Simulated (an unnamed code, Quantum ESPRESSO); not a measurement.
# Al(110), 7 layers: vacuum level and surface dipole, part 2 of 5

How much energy does it take to lift an electron out of Al(110), 7 layers, and how far do the settings matter?

Quantum ESPRESSO 7.5; plane-wave DFT, PBE, GBRV ultrasoft pseudopotentials; geometry and cross-check by the unnamed code with PAW datasets.

So far. Step 2 (Relaxation with the unnamed code): The relaxation lowers the energy by 5 meV an atom. Held were the atoms numbered 3, 4 and 5; the forces quoted are those on the free ones.

## Step 3: SCF with pw.x

One self-consistent run gives the Fermi level and the density from which pp.x builds the potential.

Level of this step: plane-wave DFT, PBE, GBRV ultrasoft pseudopotentials (Quantum ESPRESSO 7.5).

The input, scf.in:

```
&control
  prefix = 'scf'
  outdir = './out'
  pseudo_dir = './pseudo'
  calculation = 'scf'
  tprnfor = .true.
/
&system
  ibrav = 0
  nat = 7
  ntyp = 1
  ecutwfc = 40
  ecutrho = 200
  occupations = 'smearing'
  smearing = 'mv'
  degauss = 0.02
/
&electrons
  conv_thr = 1e-07
  mixing_beta = 0.4
  electron_maxstep = 120
  mixing_mode = 'local-TF'
/
ATOMIC_SPECIES
  Al  26.9815  al_pbe_v1.uspp.F.UPF
CELL_PARAMETERS angstrom
  4.05000000000000 0.00000000000000 0.00000000000000
  0.00000000000000 2.86378246380000 0.00000000000000
  0.00000000000000 0.00000000000000 24.59134739140000
ATOMIC_POSITIONS crystal
  Al  0.000000000000 0.000000000000 0.328061085349
  Al  0.500000000000 0.500000000000 0.380864324939
  Al  0.000000000000 0.000000000000 0.441772558900
  Al  0.500000000000 0.500000000000 0.500000000000
  Al  0.000000000000 0.000000000000 0.558227441100
  Al  0.500000000000 0.500000000000 0.619135674332
  Al  0.000000000000 0.000000000000 0.671938913403
K_POINTS automatic
  8 8 1 0 0 0
```

On the command line:

```console
> OMP_NUM_THREADS=1 mpirun -n 2 pw.x -nk 2 -in scf.in > scf.out
```

What it wrote:

```text
Program PWSCF v.7.5 starts
[citation notice left out]

     Parallel version (MPI & OpenMP), running on       2 processor cores
     Number of MPI processes:                 2
     Threads/MPI process:                     1

     MPI processes distributed on     1 nodes
[...]
Current dimensions of program PWSCF are:
     Max number of different atomic species (ntypx) = 10
     Max number of k-points (npk) =  40000
     Max angular momentum in pseudopotentials (lmaxx) =  4
     Message from routine setup:
     using ibrav=0 with symmetry is DISCOURAGED, use correct ibrav instead

     K-points division:     npool     =       2
     Subspace diagonalization in iterative solution of the eigenvalue problem:
     a serial algorithm will be used

     G-vector sticks info
     --------------------
     sticks:   dense  smooth     PW     G-vecs:    dense   smooth      PW
     Sum         655     523    165                91823    65793   11309

     Using Slab Decomposition

     bravais-lattice index     =            0
     lattice parameter (alat)  =       7.6534  a.u.
     unit-cell volume          =    1924.7484 (a.u.)^3
     number of atoms/cell      =            7
     number of atomic types    =            1
     number of electrons       =        21.00
     number of Kohn-Sham states=           15
     kinetic-energy cutoff     =      40.0000  Ry
     charge density cutoff     =     200.0000  Ry
     scf convergence threshold =      1.0E-07
     mixing beta               =       0.4000
     number of iterations used =            8  local-TF  mixing
     Exchange-correlation= SLA  PW   PBE  PBE
                           (   1   4   3   4   0   0   0)

     celldm(1)=   7.653391  celldm(2)=   0.000000  celldm(3)=   0.000000
     celldm(4)=   0.000000  celldm(5)=   0.000000  celldm(6)=   0.000000

     crystal axes: (cart. coord. in units of alat)
               a(1) = (   1.000000   0.000000   0.000000 )
               a(2) = (   0.000000   0.707107   0.000000 )
               a(3) = (   0.000000   0.000000   6.071938 )

     reciprocal axes: (cart. coord. in units 2 pi/alat)
               b(1) = (  1.000000  0.000000  0.000000 )
               b(2) = (  0.000000  1.414214  0.000000 )
               b(3) = (  0.000000  0.000000  0.164692 )

     PseudoPot. # 1 for Al read from file:
     ./pseudo/al_pbe_v1.uspp.F.UPF
     Pseudo is Ultrasoft + core correction, Zval =  3.0
     Generated by new atomic code, or converted to UPF format
     Using radial grid of  893 points,  3 beta functions with:
                l(1) =   0
                l(2) =   1
                l(3) =   2
     Q(r) pseudized with  8 coefficients,  rinner =    0.900   0.900   0.900
                                                       0.900   0.900

     atomic species   valence    mass     pseudopotential
     Al                3.00    26.98150     Al( 1.00)

      8 Sym. Ops., with inversion, found

   Cartesian axes

     site n.     atom                  positions (alat units)
         1        Al     tau(   1) = (   0.0000000   0.0000000   1.9919664  )
         2        Al     tau(   2) = (   0.5000000   0.3535534   2.3125844  )
         3        Al     tau(   3) = (   0.0000000   0.0000000   2.6824154  )
         4        Al     tau(   4) = (   0.5000000   0.3535534   3.0359688  )
         5        Al     tau(   5) = (   0.0000000   0.0000000   3.3895222  )
         6        Al     tau(   6) = (   0.5000000   0.3535534   3.7593532  )
         7        Al     tau(   7) = (   0.0000000   0.0000000   4.0799712  )

     number of k points=    25  Marzari-Vanderbilt smearing, width (Ry)=  0.0200
                       cart. coord. in units 2pi/alat
        k(    1) = (   0.0000000   0.0000000   0.0000000), wk =   0.0312500
        k(    2) = (   0.0000000   0.1767767   0.0000000), wk =   0.0625000
        k(    3) = (   0.0000000   0.3535534   0.0000000), wk =   0.0625000
        k(    4) = (   0.0000000   0.5303301   0.0000000), wk =   0.0625000
        k(    5) = (   0.0000000  -0.7071068   0.0000000), wk =   0.0312500
        k(    6) = (   0.1250000   0.0000000   0.0000000), wk =   0.0625000
        k(    7) = (   0.1250000   0.1767767   0.0000000), wk =   0.1250000
        k(    8) = (   0.1250000   0.3535534   0.0000000), wk =   0.1250000
        k(    9) = (   0.1250000   0.5303301   0.0000000), wk =   0.1250000
        k(   10) = (   0.1250000  -0.7071068   0.0000000), wk =   0.0625000
[...]
k(   25) = (  -0.5000000  -0.7071068   0.0000000), wk =   0.0312500

     Dense  grid:    91823 G-vectors     FFT dimensions: (  36,  25, 216)

     Smooth grid:    65793 G-vectors     FFT dimensions: (  32,  24, 192)

     Initial potential from superposition of free atoms

     starting charge      20.9827, renormalised to      21.0000

     negative rho (up, down):  2.244E-04 0.000E+00
     Starting wfcs are   28 randomized atomic wfcs

     Self-consistent Calculation

     iteration #  1     ecut=    40.00 Ry     beta= 0.40
     Davidson diagonalization with overlap
     ethr =  1.00E-02,  avg # of iterations =  2.9

     negative rho (up, down):  4.274E-06 0.000E+00

     total energy              =     -46.88571635 Ry
     estimated scf accuracy    <       0.55677048 Ry

     iteration #  2     ecut=    40.00 Ry     beta= 0.40
[...]
negative rho (up, down):  1.825E-03 0.000E+00

[...]
total energy              =     -46.81316787 Ry
     estimated scf accuracy    <       0.35162979 Ry

     iteration #  3     ecut=    40.00 Ry     beta= 0.40
[...]
total energy              =     -46.84957289 Ry
     estimated scf accuracy    <       0.03209084 Ry

     iteration #  4     ecut=    40.00 Ry     beta= 0.40
[...]
negative rho (up, down):  9.976E-05 0.000E+00

[...]
total energy              =     -46.85430895 Ry
     estimated scf accuracy    <       0.03410387 Ry

     iteration #  5     ecut=    40.00 Ry     beta= 0.40
[...]
negative rho (up, down):  2.233E-04 0.000E+00

[...]
total energy              =     -46.85145958 Ry
     estimated scf accuracy    <       0.03043798 Ry

     iteration #  6     ecut=    40.00 Ry     beta= 0.40
[...]
total energy              =     -46.85010576 Ry
     estimated scf accuracy    <       0.01254821 Ry

     iteration #  7     ecut=    40.00 Ry     beta= 0.40
[...]
negative rho (up, down):  3.976E-03 0.000E+00

[...]
total energy              =     -46.85090648 Ry
     estimated scf accuracy    <       0.00189746 Ry

     iteration #  8     ecut=    40.00 Ry     beta= 0.40
[...]
c_bands:  2 eigenvalues not converged
[...]
negative rho (up, down):  6.040E-03 0.000E+00

[...]
total energy              =     -46.85043792 Ry
     estimated scf accuracy    <       0.00220912 Ry

     iteration #  9     ecut=    40.00 Ry     beta= 0.40
[...]
negative rho (up, down):  5.826E-03 0.000E+00

[...]
total energy              =     -46.85076794 Ry
     estimated scf accuracy    <       0.00089023 Ry

     iteration # 10     ecut=    40.00 Ry     beta= 0.40
[...]
negative rho (up, down):  4.948E-04 0.000E+00

[...]
total energy              =     -46.85077694 Ry
     estimated scf accuracy    <       0.00021853 Ry

     iteration # 11     ecut=    40.00 Ry     beta= 0.40
[...]
negative rho (up, down):  4.875E-04 0.000E+00

[...]
total energy              =     -46.85080270 Ry
     estimated scf accuracy    <       0.00000982 Ry

     iteration # 12     ecut=    40.00 Ry     beta= 0.40
[...]
negative rho (up, down):  2.663E-04 0.000E+00

[...]
total energy              =     -46.85080186 Ry
     estimated scf accuracy    <       0.00001569 Ry

     iteration # 13     ecut=    40.00 Ry     beta= 0.40
[...]
negative rho (up, down):  2.738E-04 0.000E+00

[...]
total energy              =     -46.85080401 Ry
     estimated scf accuracy    <       0.00000046 Ry

     iteration # 14     ecut=    40.00 Ry     beta= 0.40
[...]
negative rho (up, down):  2.736E-04 0.000E+00

[...]
total energy              =     -46.85080422 Ry
     estimated scf accuracy    <       0.00000027 Ry

     iteration # 15     ecut=    40.00 Ry     beta= 0.40
[...]
negative rho (up, down):  2.768E-04 0.000E+00

[...]
End of self-consistent calculation

          k = 0.0000 0.0000 0.0000 (  8333 PWs)   bands (ev):

    -9.8916  -9.0283  -7.5402  -5.4477  -3.2271  -1.7245  -1.0018  -0.9383
    -0.3346   0.4389   0.5586   1.1235   2.2721   2.5112   3.4014

          k = 0.0000 0.1768 0.0000 (  8277 PWs)   bands (ev):

    -9.6100  -8.7480  -7.2620  -5.1725  -2.9577  -1.4629  -0.7466  -0.6773
    -0.0692   0.6988   0.8198   1.3497   2.4940   2.7710   3.3996

          k = 0.0000 0.3536 0.0000 (  8229 PWs)   bands (ev):

    -8.7681  -7.9104  -6.4316  -4.3524  -2.1631  -0.6785  -0.1741  -0.1540
     0.1049   0.8478   0.9630   1.4777   1.7522   2.0697   2.3294

          k = 0.0000 0.5303 0.0000 (  8185 PWs)   bands (ev):

    -7.3749  -6.5260  -5.0638  -3.0275  -3.0060  -2.1707  -1.1904  -0.2594
     0.6273   1.1987   1.4064   1.7081   2.1229   2.7722   2.9836

          k = 0.0000-0.7071 0.0000 (  8166 PWs)   bands (ev):

    -5.4919  -5.4004  -4.7185  -4.5020  -3.3774  -2.9464  -1.4952  -0.6192
     0.9159   1.4371   2.4028   2.5021   2.9871   3.1232   3.3334

          k = 0.1250 0.0000 0.0000 (  8277 PWs)   bands (ev):

    -9.7510  -8.8889  -7.4032  -5.3171  -3.2441  -3.0312  -2.3397  -0.9058
    -0.8992   1.2603   1.3498   1.3700   2.1897   3.5156   3.5814

[...]
the Fermi energy is     0.8982 ev

!    total energy              =     -46.85080424 Ry
     estimated scf accuracy    <       0.00000001 Ry
     smearing contrib. (-TS)   =       0.00048846 Ry
     internal energy E=F+TS    =     -46.85129270 Ry

     The total energy is F=E-TS. E is the sum of the following terms:
     one-electron contribution =    -340.23720906 Ry
     hartree contribution      =     175.17338807 Ry
     xc contribution           =     -29.73903292 Ry
     ewald contribution        =     147.95156120 Ry

     convergence has been achieved in  15 iterations

     negative rho (up, down):  2.768E-04 0.000E+00

     Forces acting on atoms (cartesian axes, Ry/au):

     atom    1 type  1   force =     0.00000000    0.00000000    0.00020668
     atom    2 type  1   force =     0.00000000    0.00000000   -0.00034435
     atom    3 type  1   force =     0.00000000    0.00000000    0.00380481
     atom    4 type  1   force =     0.00000000    0.00000000    0.00000000
     atom    5 type  1   force =     0.00000000    0.00000000   -0.00380481
     atom    6 type  1   force =     0.00000000    0.00000000    0.00034435
     atom    7 type  1   force =     0.00000000    0.00000000   -0.00020668

     Total force =     0.005411     Total SCF correction =     0.000122

[...]
=------------------------------------------------------------------------------=
   JOB DONE.
=------------------------------------------------------------------------------=
```

Numbers from this step:

| Quantity | Value |
| --- | --- |
| free energy | -637.4377 eV |
| Fermi energy | 0.8982 eV |

The run needed 15 iterations to bring the estimated error under 1e-07 Ry; the largest force on any atom, held or free, is 0.10 eV/Å.

## Step 4: Electrostatic potential

plot_num = 11 writes the bare and Hartree potential. It leaves out exchange and correlation, which fade slowly, so it flattens close to the surface.

The input, pot.in:

```
&inputpp
  prefix = 'scf'
  outdir = './out'
  filplot = 'pot.dat'
  plot_num = 11
/
```

On the command line:

```console
> OMP_NUM_THREADS=1 mpirun -n 2 pp.x -in pot.in > pot.out
```

What it wrote:

```text
[banner, memory and clock lines left out]
Program POST-PROC v.7.5 starts

          URL

     ./out/scf.save/

     IMPORTANT: XC functional enforced from input :
     Exchange-correlation= PBE
                           (   1   4   3   4   0   0   0)
     Any further DFT definition will be discarded
     Please, verify this is what you really want

     negative rho (up, down):  2.768E-04 0.000E+00

     Calling punch_plot, plot_num =  11
     Writing data to file  pot.dat
     Message from routine chdens:
     namelist plot not found or invalid, exiting
```

Numbers from this step:

| Property | Result |
| --- | --- |
| work function of the upper face | 3.980 eV |
| slope of the potential above | 2.01e-4 eV/Å |
| upper vacuum line continued to the top atoms, over the Fermi level | 3.979 eV |
| work function of the lower face | 3.980 eV |
| slope of the potential below | -1.39e-4 eV/Å |
| lower vacuum line continued to the bottom atoms, over the Fermi level | 3.979 eV |

The potential energy, planar mean oscillates, so the rows of the table below give means over windows of 1.37 Å about each position, cut where the curve ends. Its maxima inside the range that stand out by 2 % of the span (Å: eV): 8.8: -6.58, 10.1: -4.57, 11.6: -5.15, 13.0: -5.15, 14.5: -4.57, 15.8: -6.58. Its minima: 8.2: -8.22, 9.3: -8.53, 10.8: -8.25, 12.3: -8.32, 13.8: -8.25, 15.3: -8.53, 16.4: -8.22.

Electrostatic potential energy of an electron; zero at the Fermi level. Table of potential energy, planar mean by z; means over each step:

z (Å), potential energy, planar mean (eV) and a bar from the least value:
```
     0.69       3.98 ##############################
     2.06       3.98 ##############################
     3.43       3.98 ##############################
     4.79       3.96 ##############################
     6.17       3.51 #############################
     7.54      -3.17 ###########
     8.91      -7.55 
    10.28      -6.32 ###
    11.65      -6.68 ##
    13.02      -6.68 ##
    14.39      -6.30 ###
    15.76      -7.57 
    17.12      -2.64 #############
    18.50       3.58 #############################
    19.86       3.97 ##############################
    21.23       3.98 ##############################
    22.61       3.98 ##############################
    23.98       3.98 ##############################
```

Electrostatic potential energy in the ca plane at fractional y = 0.000, with atoms of Al within 0.2 Å of it. With pseudopotentials it is smooth inside the atoms' cores, unlike the true potential.

Values in eV, 6 rows by 16 columns, each cell a mean:
```
  3  -3 -35 -14  -8 -37  -7 -13 -36  -4 -21 -30  -1   4   4   4
  4   2  -4  -1   0  -5   0  -1  -4   0  -2  -3   2   4   4   4
  4   4   2   0   0   2   0   0   2   0   1   3   4   4   4   4
  4   3   2   0   0   1   0   0   1   0   1   2   3   4   4   4
  4   0 -11  -4  -2 -12  -2  -3 -11  -1  -6  -9   2   4   4   4
  3  -5 -44 -18 -11 -46 -10 -17 -44  -6 -27 -38  -1   4   4   4
```
Columns run along c (16.0 Å, from fractional 0.22 to 0.88 of the cell; values clipped at the 3rd and 97th percentile), rows up along a (4.0 Å). Atoms in or near the plane, at fractional coordinates: Al at (0.33, 0.00), Al at (0.44, 0.00), Al at (0.56, 0.00), Al at (0.67, 0.00).

The vacuum is flat to 0.2 meV/Å, so its level is well defined. Inside the slab the curve depends on the local part of the pseudopotentials; only the vacuum level has a meaning of its own.

## Step 5: Planar and running averages

average.x takes the planar mean and smooths it over a window of one repeat.

The input, avg.in:

```
1
pot.dat
1.0
687
3
2.7058822685
```

On the command line:

```console
> OMP_NUM_THREADS=1 average.x < avg.in > avg.out
```

What it wrote:

```text
[banner, memory and clock lines left out]
Program AVERAGE v.7.5 starts

          URL

     Reading header from file  pot.dat
     Reading data from file  pot.dat
     Output written to file avg.dat

[...]
```

This step gave:

| Item | Value |
| --- | --- |
| average.x's running mean inside the slab, on the run's own zero | -5.762 eV |
| mean potential by an exact Fourier window inside the slab, on the run's own zero | -5.765 eV |

The potential energy (planar mean) oscillates, so the rows of the table below give means over windows of 1.43 Å about each position, cut where the curve ends. Its maxima inside the range that stand out by 2 % of the span (Å: eV): 8.7: -6.55, 10.1: -4.57, 11.6: -5.14, 13.0: -5.14, 14.5: -4.57, 15.9: -6.55. Its minima: 8.1: -8.24, 9.3: -8.53, 10.9: -8.29, 12.3: -8.32, 13.7: -8.29, 15.2: -8.53, 16.4: -8.25.

Electrostatic potential energy of an electron; zero at the Fermi level; window 1.4319 Å. Potential energy against z; means over each step:

| z (Å) | planar mean (eV) | running mean (eV) |
| --- | --- | --- |
| 0.71 | 3.98 | 3.98 |
| 2.15 | 3.98 | 3.98 |
| 3.58 | 3.98 | 3.98 |
| 5.01 | 3.95 | 3.94 |
| 6.44 | 3.06 | 2.63 |
| 7.87 | -5.28 | -4.76 |
| 9.30 | -7.14 | -7.09 |
| 10.73 | -6.57 | -6.56 |
| 12.16 | -6.75 | -6.74 |
| 13.59 | -6.68 | -6.63 |
| 15.02 | -6.76 | -6.85 |
| 16.45 | -6.51 | -6.00 |
| 17.88 | 2.22 | 1.64 |
| 19.31 | 3.92 | 3.89 |
| 20.74 | 3.98 | 3.98 |
| 22.17 | 3.98 | 3.98 |
| 23.60 | 3.98 | 3.98 |

Where the running mean is not flat inside, average.x's window, rounded to the grid, doesn't match the spacings there.

## Step 6: Density by pp.x

plot_num = 0 writes the valence density.

The input, rho.in:

```
&inputpp
  prefix = 'scf'
  outdir = './out'
  filplot = 'rho.dat'
  plot_num = 0
/
```

On the command line:

```console
> OMP_NUM_THREADS=1 mpirun -n 2 pp.x -in rho.in > rho.out
```

What it wrote:

```text
[banner, memory and clock lines left out]
Program POST-PROC v.7.5 starts

          URL

     ./out/scf.save/

     IMPORTANT: XC functional enforced from input :
     Exchange-correlation= PBE
                           (   1   4   3   4   0   0   0)
     Any further DFT definition will be discarded
     Please, verify this is what you really want

     negative rho (up, down):  2.768E-04 0.000E+00

     Calling punch_plot, plot_num =   0
     Writing data to file  rho.dat
     Message from routine chdens:
     namelist plot not found or invalid, exiting
```

Numbers from this step:

* electrons by integration: 21.00 e

The valence density, planar mean oscillates, so the rows of the table below give means over windows of 2.85 Å about each position, cut where the curve ends. Its maxima inside the range that stand out by 2 % of the span (Å: e/Å³): 8.8: 0.196, 9.3: 0.190, 10.0: 0.186, 10.9: 0.177, 11.6: 0.190, 12.3: 0.182, 13.0: 0.190, 13.7: 0.177, 14.6: 0.186, 15.3: 0.190, 15.8: 0.196. Its minima: 9.1: 0.184, 9.7: 0.174, 10.6: 0.165, 11.2: 0.171, 12.1: 0.174, 12.5: 0.174, 13.4: 0.171, 14.0: 0.165, 14.9: 0.174, 15.5: 0.184.

Mean over planes. The valence density, planar mean by z; means over each step:

z (Å), valence density, planar mean (e/Å³) and a bar:
```
     1.43      0.000 
     4.28      0.000 
     7.13      0.079 #############
     9.98      0.181 ##############################
    12.83      0.179 ##############################
    15.68      0.172 ############################
    18.53      0.024 ####
    21.38      0.000 
    24.23      0.000
```

Valence density in the ca plane at fractional y = 0.000, with atoms of Al within 0.2 Å of it. It is the smooth field of the valence electrons, not physical close to the nuclei.

Ten steps, logarithmic in the rise over the least value, from '0' (0.00 × 1e-1 e/Å³) to '9' (8.30 × 1e-1 e/Å³), each cell a mean:
```
01345657567776665766756667776575654310000000
01245666677776666766766667777666654210000000
01234566777666666666666666677766543210000000
00123456666666666666666666666665432100000000
00123345666666556666665566666654332100000000
00122345666666556666665566666654322100000000
00123455666666666666666666666655432100000000
01134566676666666666666666667666543110000000
01245666777676666766766667677766653210000000
01245655577776556766765567777555654210000000
01346579567775895667659857776597564310000000
```
Columns run along c (16.0 Å, from fractional 0.22 to 0.88 of the cell), rows up along a (4.0 Å). Atoms in or near the plane, at fractional coordinates: Al at (0.33, 0.00), Al at (0.44, 0.00), Al at (0.56, 0.00), Al at (0.67, 0.00).

The density integrates to 21.000 electrons, as the 21 of the input ask.

[end of part 2 of 5]

[Logs are printed without paths, hosts, clocks, repeated set-up lines and the standing remarks that a program may print on its own settings, such as how far it seeks lower states.]

[Hosts, paths, dates, database ids (printed as entryN), source tags and the programs' standing remarks are cut or masked in the printed files.]

[Maps of the electrostatic potential energy from the unnamed code leave out the sawtooth potential of an applied field or a dipole correction, so their vacuum need not be flat; planar profiles and work functions include it.]
